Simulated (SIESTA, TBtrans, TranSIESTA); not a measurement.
# Green-function transport: K chain with one Li atom in line, part 2 of 5

Aim: the current through K chain with one Li atom in line as the bias grows, with the potential solved under bias. The current runs along the third cell vector; the first and last atoms are layers of the leads.

SIESTA 5.4.2, TranSIESTA 5.4.2 and TBtrans 5.4.2; PBE, numerical atomic orbitals (SZP), PseudoDojo norm-conserving files converted to PSML; Green functions with half-infinite leads (the session's first sound run).

So far. Step 2 (One principal layer of the lead): SIESTA lists orbital radii in bohr. The longest on the lead's atoms, 10.01 bohr, is 5.30 Å, so two such orbitals overlap up to 10.60 Å; the nearest atoms of layers two apart are 12.30 Å apart. The projectors of the pseudopotentials let the Hamiltonian reach a little farther than the overlap. Step 3 (Self-consistent junction, 0 V): The open region is not held to a fixed charge; it ends 0.0015 electron over neutrality, which is small.

## (4) T(E) at 0 V

This step: PBE, numerical atomic orbitals (SZP), PseudoDojo norm-conserving files converted to PSML; open system by non-equilibrium Green functions (TBtrans 5.4.2).

T(E) comes from the Green function of the saved Hamiltonian with both leads attached, energy by energy.

Contents of TBT.fdf:

```
TS.Voltage 0 eV
%block TBT.k
  1 0 0 0.0
  0 1 0 0.0
  0 0 1 0.0
%endblock TBT.k
%block TBT.Contour.line
  from -2.0125 eV to 2.0125 eV
  delta 0.025 eV
  method mid-rule
%endblock TBT.Contour.line
TBT.T.Bulk true
TBT.DOS.Gf true
TBT.T.Eig 3
TBT.Elecs.Eta 0.0001 eV
TBT.DOS.A true
TBT.Current.Orb true
%include DEV.fdf
```

Launch:

```console
$ OMP_NUM_THREADS=1 mpirun -n 4 tbtrans TBT.fdf > main.tbt0.out
```

The program printed:

```text
[set-up: chosen lines alone; mixer, timer, moment and ruler lines and repeats of a warning are left out throughout]
                           *  WELCOME TO TBtrans  *
reinit: Reading from file TBT.fdf
reinit: System Label: DEV
tbt: Number of transport k-points = 1
tbt: Electronic temperature (reference)             =  300.0000 K
tbt: No applied bias
tbt:           >> Electrodes <<
tbt: >> Left
tbt:   Chemical shift                               =    0.000000 eV
tbt:   Electronic temperature                       =  300.000000 K
tbt:   Electrode self-energy imaginary Eta          =  0.1000E-03 eV
tbt: >> Right
tbt:   Chemical shift                               =    0.000000 eV
tbt:   Electronic temperature                       =  300.000000 K
tbt:   Electrode self-energy imaginary Eta          =  0.1000E-03 eV
ts:              >> TBtrans contour <<
 Left principal cell is perfect!
 Right principal cell is perfect!
Region (5): [A]-device
  [ 3 -- 7 ]
  [ 1 -- 2 ]
  [ 3 -- 4 ]
  [ 8 -- 9 ]
  [ 6 -- 7 ]
Region (4): [TRI] device region
tbt: [memory] sum of electrode and sparse: 139.074 kB
tbt: Estimated file size of DEV.TBT.nc: 1.088 MB
[...]
Currents (ensure entire Fermi function window):
Left -> Right, V [V] / I [A]:  0.00000     V /  0.00000     A
Left -> Right, V [V] / P [W]:  0.00000     V /  0.00000     W
```

Run time: 0.64 s. Hardware: 4 MPI ranks of Arm Neoverse V2, shared host; peak memory 0.19 GiB.

Numbers from this step:

| Item | Value |
| --- | --- |
| transmission at the Fermi level | 0.9248 |
| open channels of the lead | 0.9996 |
| conductance | 0.9243 G₀ |
| thermopower | -1.128 μV/K |

One spin; set to 0 where a lead has no channel. Transmission against energy, zero at the Fermi level:

| energy (eV) | transmission |
| --- | --- |
| -2.000 | 0 |
| -1.900 | 0 |
| -1.800 | 0 |
| -1.700 | 0 |
| -1.600 | 0 |
| -1.500 | 0 |
| -1.400 | 0 |
| -1.300 | 0 |
| -1.200 | 0 |
| -1.100 | 0 |
| -1.000 | 0 |
| -0.900 | 0 |
| -0.800 | 0 |
| -0.700 | 0 |
| -0.600 | 0.339 |
| -0.500 | 0.604 |
| -0.400 | 0.747 |
| -0.300 | 0.832 |
| -0.200 | 0.881 |
| -0.100 | 0.908 |
| 0.000 | 0.925 |
| 0.100 | 0.937 |
| 0.200 | 0.948 |
| 0.300 | 0.959 |
| 0.400 | 0.970 |
| 0.500 | 0.981 |
| 0.600 | 0.991 |
| 0.700 | 0.997 |
| 0.800 | 1.000 |
| 0.900 | 0.999 |
| 1.000 | 0.995 |
| 1.100 | 0.990 |
| 1.200 | 0.984 |
| 1.300 | 0.980 |
| 1.400 | 0.979 |
| 1.500 | 0.983 |
| 1.600 | 1.28 |
| 1.700 | 0.533 |
| 1.800 | 0.704 |
| 1.900 | 0.840 |
| 2.000 | 0.948 |

Mulliken DOS an atom, one spin over height of the atomic layer and energy from the Fermi level.

log10 of the mean of each cell in states/eV. Values, 12 rows by 5 columns:
```
 0.2 -0.3 -0.3 -0.3  0.2
-0.1 -0.5 -0.2 -0.5 -0.1
-0.6 -0.6 -0.5 -0.6 -0.6
-0.6 -0.6 -0.5 -0.6 -0.6
-0.6 -0.5 -0.5 -0.5 -0.6
-0.5 -0.4 -0.5 -0.4 -0.5
-0.3 -0.4 -0.5 -0.4 -0.3
-0.3 -0.4 -0.4 -0.4 -0.3
-1.8 -1.4 -1.1 -1.4 -1.8
-4.5 -5.3 -5.1 -5.3 -4.5
-4.6 -5.6 -5.5 -5.6 -4.6
-4.6 -5.7 -5.7 -5.7 -4.6
```
Columns: height of the atomic layer (Å) from 10.2 to 25.5 (not evenly spaced); rows upwards: energy from the Fermi level (eV) from -2 to 2.

One spin. Table of open channels of the lead by energy, zero at the Fermi level:

| energy (eV) | open channels of the lead |
| --- | --- |
| -0.700 | 2.1e-7 |
| -0.600 | 0.999 |
| -0.500 | 0.999 |
| -0.400 | 0.999 |
| -0.300 | 0.999 |
| -0.200 | 0.999 |
| -0.100 | 1.000 |
| 0.000 | 1.000 |
| 0.100 | 1.000 |
| 0.200 | 1.000 |
| 0.300 | 1.000 |
| 0.400 | 1.000 |
| 0.500 | 1.000 |
| 0.600 | 1.000 |
| 0.700 | 1.000 |
| 0.800 | 1.000 |
| 0.900 | 1.000 |
| 1.000 | 1.000 |
| 1.100 | 1.000 |
| 1.200 | 1.000 |
| 1.300 | 1.000 |
| 1.400 | 1.000 |
| 1.500 | 1.000 |
| 1.600 | 3.00 |
| 1.700 | 2.00 |
| 1.800 | 2.00 |
| 1.900 | 2.00 |
| 2.000 | 2.00 |

The density of states, device has structure finer than the step of the table below, so its rows give means over 0.1 eV, whole bins alone (the curve runs from -2 to 2 eV). Peaks (eV: height): -0.70: 1.60, -0.42: 2.64, 1.60: 6.82, 1.82: 5.01.

One spin; device region. Density of states, device against energy, zero at the Fermi level; means over each step:

energy (eV), density of states, device (states/eV) and a bar:
```
     -0.8       0.00 
     -0.7       0.41 ##
     -0.6       1.78 ###########
     -0.5       2.54 ###############
     -0.4       2.62 ################
     -0.3       2.47 ###############
     -0.2       2.24 ##############
     -0.1       2.02 ############
      0.0       1.84 ###########
      0.1       1.68 ##########
      0.2       1.56 #########
      0.3       1.48 #########
      0.4       1.42 #########
      0.5       1.38 ########
      0.6       1.35 ########
      0.7       1.33 ########
      0.8       1.31 ########
      0.9       1.29 ########
      1.0       1.27 ########
      1.1       1.26 ########
      1.2       1.26 ########
      1.3       1.28 ########
      1.4       1.36 ########
      1.5       1.76 ###########
      1.6       4.80 #############################
      1.7       4.58 ############################
      1.8       4.98 ##############################
      1.9       4.86 #############################
```

Eigenchannel transmission against energy, zero at the Fermi level:

| energy (eV) | channel 1 | channel 2 | channel 3 |
| --- | --- | --- | --- |
| -0.700 | 3.0e-5 | 3.7e-12 | 0 |
| -0.600 | 0.339 | 6.5e-12 | 0 |
| -0.500 | 0.604 | 6.8e-12 | 0 |
| -0.400 | 0.747 | 6.9e-12 | 0 |
| -0.300 | 0.832 | 6.9e-12 | 0 |
| -0.200 | 0.881 | 6.9e-12 | 0 |
| -0.100 | 0.908 | 6.9e-12 | 0 |
| 0.000 | 0.925 | 6.9e-12 | 0 |
| 0.100 | 0.937 | 6.9e-12 | 0 |
| 0.200 | 0.948 | 6.9e-12 | 0 |
| 0.300 | 0.959 | 6.9e-12 | 0 |
| 0.400 | 0.970 | 6.9e-12 | 0 |
| 0.500 | 0.981 | 6.8e-12 | 0 |
| 0.600 | 0.991 | 6.8e-12 | 0 |
| 0.700 | 0.997 | 6.7e-12 | 0 |
| 0.800 | 1.000 | 6.7e-12 | 0 |
| 0.900 | 0.999 | 6.7e-12 | 0 |
| 1.000 | 0.995 | 6.6e-12 | 0 |
| 1.100 | 0.990 | 6.6e-12 | 0 |
| 1.200 | 0.984 | 6.5e-12 | 8.5e-14 |
| 1.300 | 0.980 | 6.4e-12 | 2.3e-12 |
| 1.400 | 0.979 | 2.8e-10 | 2.8e-10 |
| 1.500 | 0.983 | 5.0e-8 | 5.0e-8 |
| 1.600 | 0.994 | 0.145 | 0.145 |
| 1.700 | 0.266 | 0.266 | 1.0e-7 |
| 1.800 | 0.352 | 0.352 | 2.9e-8 |
| 1.900 | 0.420 | 0.420 | 2.7e-8 |
| 2.000 | 0.474 | 0.474 | 7.5e-8 |

The conductance is 0.924 G0. At the Fermi level one eigenchannel carries it, with T = 0.92. By hand: With G0 = 2e²/h = 77.48 µS, G = 0.924 × 77.48 µS = 71.6 µS, a resistance of 14.0 kΩ. Mott's formula S = −(π²k²T/3e) d ln T/dE has the factor 7.33 µV/K × eV at 300 K; T(−0.05 eV) = 0.9174 and T(+0.05 eV) = 0.9311 give a slope of 0.148 per eV and S ≈ -1.08 µV/K, against -1.13 from the full integral. The shot noise follows from the channels: F = ΣT(1 − T)/ΣT = 0.0695 / 0.925 = 0.075.

## (5) Self-consistent junction under bias, bias 0.25 V

This step: PBE, numerical atomic orbitals (SZP), PseudoDojo norm-conserving files converted to PSML; open system by non-equilibrium Green functions (TranSIESTA 5.4.2).

The lower lead's level is set to +0.125 eV and the upper one's to -0.125 eV. The run starts from the density of the voltage before, since a large jump in bias often fails to converge.

Contents of DEV.fdf:

```
SystemLabel DEV
NumberOfAtoms 9
NumberOfSpecies 2
%block ChemicalSpeciesLabel
  1 19 K
  2 3 Li
%endblock ChemicalSpeciesLabel
LatticeConstant 1.0 Ang
%block LatticeVectors
  9.000000 0.000000 0.000000
  0.000000 9.000000 0.000000
  0.000000 0.000000 35.721200
%endblock LatticeVectors
AtomicCoordinatesFormat Ang
%block AtomicCoordinatesAndAtomicSpecies
  4.500000 4.500000 2.050000 1
  4.500000 4.500000 6.150000 1
  4.500000 4.500000 10.250000 1
  4.500000 4.500000 14.350000 1
  4.500000 4.500000 17.860600 2
  4.500000 4.500000 21.371200 1
  4.500000 4.500000 25.471200 1
  4.500000 4.500000 29.571200 1
  4.500000 4.500000 33.671200 1
%endblock AtomicCoordinatesAndAtomicSpecies
XC.Functional GGA
XC.Authors PBE
PAO.BasisSize SZP
PAO.EnergyShift 0.01 Ry
PAO.SplitNorm 0.15
Mesh.Cutoff 300 Ry
ElectronicTemperature 300 K
Spin non-polarized
MaxSCFIterations 120
SCF.MustConverge true
SCF.DM.Tolerance 0.002
SCF.H.Tolerance 0.03 eV
TS.SCF.DM.Tolerance 0.0001
TS.SCF.H.Tolerance 3.675e-04 Ry
SCF.Mixer.Method Pulay
SCF.Mixer.Weight 0.1
SCF.Mixer.History 4
WriteMullikenPop 1
PAO.Polarization.NonPerturbative true
%block kgrid.MonkhorstPack
  1 0 0 0.0
  0 1 0 0.0
  0 0 5 0.0
%endblock kgrid.MonkhorstPack
%block TS.Elecs
  Left
  Right
%endblock TS.Elecs
%block TS.Elec.Left
  HS ELEC.TSHS
  DM-init bulk
  chemical-potential Left
  semi-inf-direction -A3
  electrode-position 1
  bulk true
  Eta 0.0001 eV
  Out-of-core true
  tbt.Out-of-core false
%endblock TS.Elec.Left
%block TS.Elec.Right
  HS ELEC.TSHS
  DM-init bulk
  chemical-potential Right
  semi-inf-direction +A3
  electrode-position end -1
  bulk true
  Eta 0.0001 eV
  Out-of-core true
  tbt.Out-of-core false
%endblock TS.Elec.Right
%block TS.ChemPots
  Left
  Right
%endblock TS.ChemPots
%block TS.ChemPot.Left
  mu V/2
  contour.eq
    begin
      C-Left
      T-Left
    end
%endblock TS.ChemPot.Left
%block TS.Contour.C-Left
  part circle
  from -70.0 eV + V/2 to -10 kT + V/2
  points 40
  method g-legendre
%endblock TS.Contour.C-Left
%block TS.Contour.T-Left
  part tail
  from prev to inf
  points 10
  method g-fermi
%endblock TS.Contour.T-Left
%block TS.ChemPot.Right
  mu -V/2
  contour.eq
    begin
      C-Right
      T-Right
    end
%endblock TS.ChemPot.Right
%block TS.Contour.C-Right
  part circle
  from -70.0 eV - V/2 to -10 kT - V/2
  points 40
  method g-legendre
%endblock TS.Contour.C-Right
%block TS.Contour.T-Right
  part tail
  from prev to inf
  points 10
  method g-fermi
%endblock TS.Contour.T-Right
TS.Elecs.Neglect.Principal true
TS.Contours.Eq.Pole 2.5 eV
%block TS.Contours.nEq
  neq
%endblock TS.Contours.nEq
%block TS.Contour.nEq.neq
  part line
  from -|V|/2 - 5 kT to |V|/2 + 5 kT
  delta 0.02 eV
  method mid-rule
%endblock TS.Contour.nEq.neq
SaveElectrostaticPotential true
DM.UseSaveDM true
SolutionMethod transiesta
TS.Voltage 0.25 eV
TS.SCF.dQ.Converge false
TS.Contours.nEq.Eta 0.005 eV
```

Launch:

```console
$ OMP_NUM_THREADS=1 mpirun -n 4 siesta DEV.fdf > main.scf0.25.out
```

The program printed:

```text
[set-up: chosen lines alone; mixer, timer, moment and ruler lines and repeats of a warning are left out throughout]
                           *  WELCOME TO SIESTA  *
reinit: Reading from file DEV.fdf
reinit: System Label: DEV
Semicore shell(s) with  8 electrons included in the valence for K
Semicore shell(s) with  2 electrons included in the valence for Li
# WARNING: This information might be incomplete!
siesta: System type = bulk
initatomlists: Number of atoms, orbitals, and projectors:      9    69   152
redata: Spin configuration                          = none
redata: Mesh Cutoff                                 =   300.0000 Ry
redata: Max. number of SCF Iter                     =      120
Total number of electrons:    75.000000
siesta: k-grid: Number of k-points = 3
ts: Voltage                                         =    0.2500 Volts
ts: Electronic temperature                          =  300.000000 K
ts: Solution method                                 =    BTD
ts:           >> Electrodes <<
ts: >> Left
ts:   Semi-infinite direction for electrode         = negative wrt. E3
ts:   Chemical shift                                =    0.125000 eV
ts:   Electronic temperature                        =  300.000000 K
ts:   Bulk H, S in electrode region                 =    T
ts: >> Right
ts:   Semi-infinite direction for electrode         = positive wrt. E3
ts:   Chemical shift                                =   -0.125000 eV
ts:   Electronic temperature                        =  300.000000 K
ts:   Bulk H, S in electrode region                 =    T
ts:            >> Residual contour <<
ts:    Number of poles                              =   16
ts:    Number of poles                              =   16
ts:          >> Equilibrium contour <<
ts:         >> non-Equilibrium contour <<
 Left principal cell is perfect!
 Right principal cell is perfect!
Attempting to read DM, EDM from TSDE file... Succeeded...
                     *  WELCOME TO TRANSIESTA  *
InitMesh: MESH = 96 x 96 x 384 = 3538944
InitMesh: Mesh cutoff (required, used) =   300.000   314.456 Ry
[...]
transiesta: Charge distribution, target =     75.00000
Total charge                  [Q]  :     75.00156
Device                        [D]  :     38.75602
Left                          [E1] :    17.73818
Left                 / device [C1] :     0.25368
Right                         [E2] :    17.73818
Right                / device [C2] :     0.25368
Other                         [O]  :      0.26182
Excess charge                [dQ]  :  1.56468E-03
ts-q:         D        E1        C1        E2        C2         dQ
ts-q:    38.728    17.738     0.239    17.738     0.255 -0.395E-01
[...]
iscf     Eharris(eV)        E_KS(eV)     FreeEng(eV)     dDmax    Ef(eV) dHmax(eV)
ts-scf:    1    -8309.192065    -8309.345963    -8309.345963  0.051105 -2.325368  0.230189
ts-q:    38.767    17.738     0.241    17.738     0.257  0.333E-02
ts-scf:    2    -8309.607431    -8309.479500    -8309.479500  0.013658 -2.325368  0.093865
ts-q:    38.754    17.738     0.240    17.738     0.259 -0.841E-02
ts-scf:    3    -8309.424111    -8309.451725    -8309.451725  0.003900 -2.325368  0.040546
ts-q:    38.760    17.738     0.239    17.738     0.262 -0.473E-03
ts-scf:    4    -8309.505743    -8309.478705    -8309.478705  0.002370 -2.325368  0.023651
ts-q:    38.759    17.738     0.239    17.738     0.262 -0.213E-02
ts-scf:    5    -8309.467970    -8309.473382    -8309.473382  0.000629 -2.325368  0.019558
ts-q:    38.759    17.738     0.239    17.738     0.262 -0.229E-02
ts-scf:    6    -8309.470494    -8309.471926    -8309.471926  0.000469 -2.325368  0.013826
ts-q:    38.758    17.738     0.239    17.738     0.262 -0.347E-02
ts-scf:    7    -8309.460362    -8309.466154    -8309.466154  0.000832 -2.325368  0.005282
ts-q:    38.758    17.738     0.238    17.738     0.262 -0.368E-02
ts-scf:    8    -8309.463115    -8309.464637    -8309.464637  0.000436 -2.325368  0.002707
ts-q:    38.758    17.738     0.238    17.738     0.262 -0.337E-02
ts-scf:    9    -8309.467020    -8309.465828    -8309.465828  0.000196 -2.325368  0.001155
ts-q:    38.758    17.738     0.238    17.738     0.262 -0.332E-02
ts-scf:   10    -8309.466444    -8309.466132    -8309.466132  0.000078 -2.325368  0.000591
SCF Convergence by DM+H criterion
max |DM_out - DM_in|         :     0.0000778629
max |H_out - H_in|      (eV) :     0.0005912466
     Q(TS) - Q(dev)          :    -0.0033208715
SCF cycle converged after 10 iterations
[...]
siesta: E_KS(eV) =            -6726.4975
[...]
Max    0.098854    constrained
[...]
Max    0.098854    constrained
[...]
transiesta: Charge distribution, target =     75.00000
Total charge                  [Q]  :     74.99668
Device                        [D]  :     38.75832
Left                          [E1] :    17.73818
Left                 / device [C1] :     0.23837
Right                         [E2] :    17.73818
Right                / device [C2] :     0.26181
Other                         [O]  :      0.26182
Excess charge                [dQ]  : -3.32087E-03
[...]
siesta: Final energy (eV):
siesta:  Band Struct. =   -1546.365072
siesta:       Kinetic =    2383.879837
siesta:       Hartree =    3720.522338
siesta:         Edftu =       0.000000
siesta:       Eso     =       0.000000
siesta:    Ext. field =       0.000000
siesta:         Exch. =   -1332.110762
siesta:         Corr. =     -95.213433
siesta:     Bulk bias =       0.000000
siesta:   Exch.-corr. =   -1427.324194
siesta:  Ion-electron =  -10040.634899
siesta:       Ion-ion =   -1362.940554
siesta:       Ekinion =       0.000000
siesta: D3 dispersion =       0.000000
siesta:         Total =   -6726.497472
ts:         E-dN  =      -0.039563
ts:     Band Stru =    -824.400365
ts:       Kinetic =    1262.806292
ts:      Ion-elec =  -10502.530013
ts:         Total =   -8309.466132
siesta:         Fermi =      -2.325368
siesta: Atomic forces (eV/Ang):
siesta:      1    0.000000    0.000000   -0.022829
siesta:      2    0.000000    0.000000    0.093491
siesta:      3    0.000000    0.000000   -0.098854
siesta:      4    0.000000    0.000000    0.019255
siesta:      5   -0.000000   -0.000000    0.012217
siesta:      6    0.000000   -0.000000   -0.042763
siesta:      7    0.000000    0.000000   -0.069744
siesta:      8    0.000000   -0.000000    0.084661
siesta:      9    0.000000    0.000000    0.008618
siesta: ----------------------------------------
siesta:    Tot    0.000000    0.000000   -0.015948
[...]
WARNING: BASIS_ENTHALPY and BASIS_HARRIS_ENTHALPY files are deprecated. They will be removed in future releases.
[...]
Mulliken Atomic Populations:
Atom #   charge [q] valence [e]  Species
     1     0.000059    8.999941  K
     2     0.011665    8.988335  K
     3    -0.004133    9.004133  K
     4     0.070030    8.929970  K
     5    -0.149459    3.149459  Li
     6     0.084745    8.915255  K
     7    -0.009594    9.009594  K
     8    -0.000323    9.000323  K
     9     0.000330    8.999670  K
--------------------
 Total     0.003321
dhscf: Vacuum level (max, mean) =    0.316160    0.013514 eV
[...]
Job completed
Job completed
```

Elapsed: 13 s, on 4 MPI ranks; peak memory 1.2 GiB.

Numbers from this step:

* excess charge of the open region: -0.00332 e

Electrostatic, mean over the points within 1.5 Å of the atoms' projections. Table of potential energy less that at 0 V, bias 0.25 V by z:

| z (Å) | potential energy less that at 0 V, bias 0.25 V (eV) |
| --- | --- |
| 0 | 0.125 |
| 1 | 0.119 |
| 2 | 0.112 |
| 3 | 0.106 |
| 4 | 0.0999 |
| 5 | 0.0950 |
| 6 | 0.0949 |
| 7 | 0.0917 |
| 8 | 0.0544 |
| 9 | 0.0321 |
| 10 | 0.0255 |
| 11 | 0.0277 |
| 12 | 0.0333 |
| 13 | 0.0301 |
| 14 | 0.0117 |
| 15 | -0.0131 |
| 16 | -0.0306 |
| 17 | -0.0248 |
| 18 | 0.00154 |
| 19 | 0.0230 |
| 20 | 0.0158 |
| 21 | -0.00746 |
| 22 | -0.0330 |
| 23 | -0.0496 |
| 24 | -0.0494 |
| 25 | -0.0457 |
| 26 | -0.0496 |
| 27 | -0.0642 |
| 28 | -0.0921 |
| 29 | -0.113 |
| 30 | -0.106 |
| 31 | -0.105 |
| 32 | -0.107 |
| 33 | -0.111 |
| 34 | -0.116 |
| 35 | -0.121 |

The open region is not held to a fixed charge; it ends 0.0033 electron under neutrality, which is small. Over a third of the bias falls in the electrode layers or within 2 Å of them; a longer scattering region was not tried.

(Part 2 of 5 ends here.)

[Logs are printed without paths, hosts, clocks, repeated set-up lines and the standing remarks that a program may print on its own settings, such as how far it seeks lower states.]

[Hosts, paths, dates, database ids (printed as entryN), source tags and the programs' standing remarks are cut or masked in the printed files.]

[The hand estimate by Mott's formula is printed only where it lies within 25 % of the full integral.]
